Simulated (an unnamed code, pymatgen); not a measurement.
# Mn₇Ru, a series: Mn on site 2 exchanged with Ru on site 1

Space group P-6m2 (no. 187), a = 5.0529 Å, c = 4.0576 Å.

| site | atom | x | y | z |
| --- | --- | --- | --- | --- |
| 1b | Ru | 0 | 0 | 1/2 |
| 1e | Mn | 2/3 | 1/3 | 0 |
| 3j | Mn | 0.1713 | 0.3427 | 0 |
| 3k | Mn | 0.5001 | 0.4999 | 1/2 |

The structure is made up (other elements in a known structure type) and was relaxed with DFT (PBE) in that symmetry; it need not be stable.

Simulated with pymatgen: kinematic powder X-ray diffraction, neutral independent atoms without anomalous dispersion, Lorentz-polarisation factor of an unpolarised beam without monochromator; no thermal factor.

Radiation: Co Kα (mean) X-rays, λ = 1.79026 Å; lines of intensity 0.1 or more. Sites are counted in the order of the table. The series: Mn on site 2 exchanged with Ru on site 1. At x = 0.25 the mixed sites hold 0.75 Ru, 0.25 Mn (multiplicity 1); 0.75 Mn, 0.25 Ru (multiplicity 1), and the other members scale with x.

Line positions don't change along the series; relative intensities do.

| 2θ (°) | hkl | x = 0 | 0.02 | 0.05 | 0.25 |
| --- | --- | --- | --- | --- | --- |
| 23.61 | 100 | 4.7 | 4.3 | 3.9 | 1.6 |
| 25.49 | 001 | 1.7 | 1.6 | 1.4 | 0.4 |
| 35.02 | 101 | 5.7 | 5.6 | 5.4 | 4.6 |
| 41.50 | 110 | 1.5 | 1.5 | 1.5 | 1.5 |
| 48.30 | 200 | 26.1 | 26.1 | 26.0 | 25.6 |
| 49.34 | 111 | 1.8 | 1.6 | 1.4 | 0.4 |
| 52.36 | 002 | 26.5 | 26.5 | 26.5 | 26.5 |
| 55.40 | 201 | 100.0 | 100.0 | 100.0 | 100.0 |
| 58.20 | 102 | 0.9 | 0.8 | 0.8 | 0.3 |
| 65.53 | 210 | 1.2 | 1.2 | 1.1 | 0.7 |
| 68.92 | 112 | 0.7 | 0.7 | 0.7 | 0.7 |
| 71.53 | 211 | 0.8 | 0.8 | 0.8 | 0.7 |
| 73.98 | 202 | 14.1 | 14.0 | 14.0 | 13.7 |
| 75.71 | 300 | 0.3 | 0.3 | 0.3 | 0.3 |
| 81.40 | 301 | 0.6 | 0.5 | 0.5 | 0.2 |
| 87.69 | 103 | 0.5 | 0.5 | 0.5 | 0.4 |
| 88.58 | 212 | 1.2 | 1.1 | 1.1 | 0.7 |
| 90.24 | 220 | 16.6 | 16.6 | 16.6 | 16.7 |
| 95.04 | 310 | 0.3 | 0.3 | 0.2 | 0.1 |
| 95.83 | 221 | 0.4 | 0.4 | 0.3 | 0.1 |
| 97.30 | 113 | 0.4 | 0.3 | 0.3 | <0.1 |
| 98.19 | 302 | 0.4 | 0.4 | 0.4 | 0.4 |

Among lines that reach an intensity of 2 and stay in both lists, at x = 0.25 100 falls most (4.7 to 1.6). Each list is scaled to its own strongest line, so a change of that line moves all others; ratios of lines are what counts.

The contrast between Mn and Ru is 19 electrons for X-rays and 10.76 fm for neutrons (-3.73 and 7.03 fm).

**Question.** A further sample has I(002) = 26.49 and I(100) = 3.45. What is x?

The ratio I(002)/I(100) runs 5.678 at 0, 6.099 at 0.02, 6.825 at 0.05, 16.079 at 0.25. The sample's 7.678 interpolates to 0.078 on a logarithmic scale of the ratio; the value used was 0.08.

The same ends with neutrons of λ = 1.1545 Å (isotropic B of 1.17 Å² (Ru) and 1.44 Å² (Mn)), 2θ from 2° to 60°, the lines of either list (24 at most); a dash means under 0.1:

```csv
2θ (°),hkl,x = 0,0.25
15.16,100,100.0,60.2
16.36,001,26.6,8.8
22.37,101,78.2,84.1
26.41,110,29.5,38.8
30.59,200,32.7,27.0
31.23,111,41.8,13.8
33.06,002,18.6,24.5
34.88,201,82.2,100.0
36.55,102,31.7,19.1
40.85,210,20.1,10.4
42.80,112,20.8,27.3
44.28,211,44.2,46.7
45.66,202,26.7,21.8
46.62,300,8.8,11.5
49.74,301,15.0,5.1
50.53,003,2.4,0.8
53.07,103,11.9,12.8
53.52,212,21.8,11.3
54.38,220,17.2,22.6
56.80,310,11.8,7.0
57.19,221,10.5,3.4
57.91,113,10.5,3.5
58.34,302,10.4,13.7
59.53,311,18.0,19.3
```

Wall times in the study that this comes from, which may hold more runs than are used here (Mn7Ru), all on 4 threads of Arm Neoverse V1, shared host:

| program | run | level | atoms | k-mesh | cutoff | runs | wall time |
| --- | --- | --- | --- | --- | --- | --- | --- |
| pymatgen | X-ray powder pattern | – | – | – | – | 5 | 1.3 to 1.4 s each |
| pymatgen | neutron powder pattern | – | – | – | – | 2 | 1.3 to 1.4 s each |
| unnamed code | cell relaxation | PBE, spin-polarised | 8 | 6×6×7 | 420 eV | 1 | 3.2 min |

[Logs are printed without paths, hosts, clocks, repeated set-up lines and the standing remarks that a program may print on its own settings, such as how far it seeks lower states.]

[A formula made up here can match a known compound.]
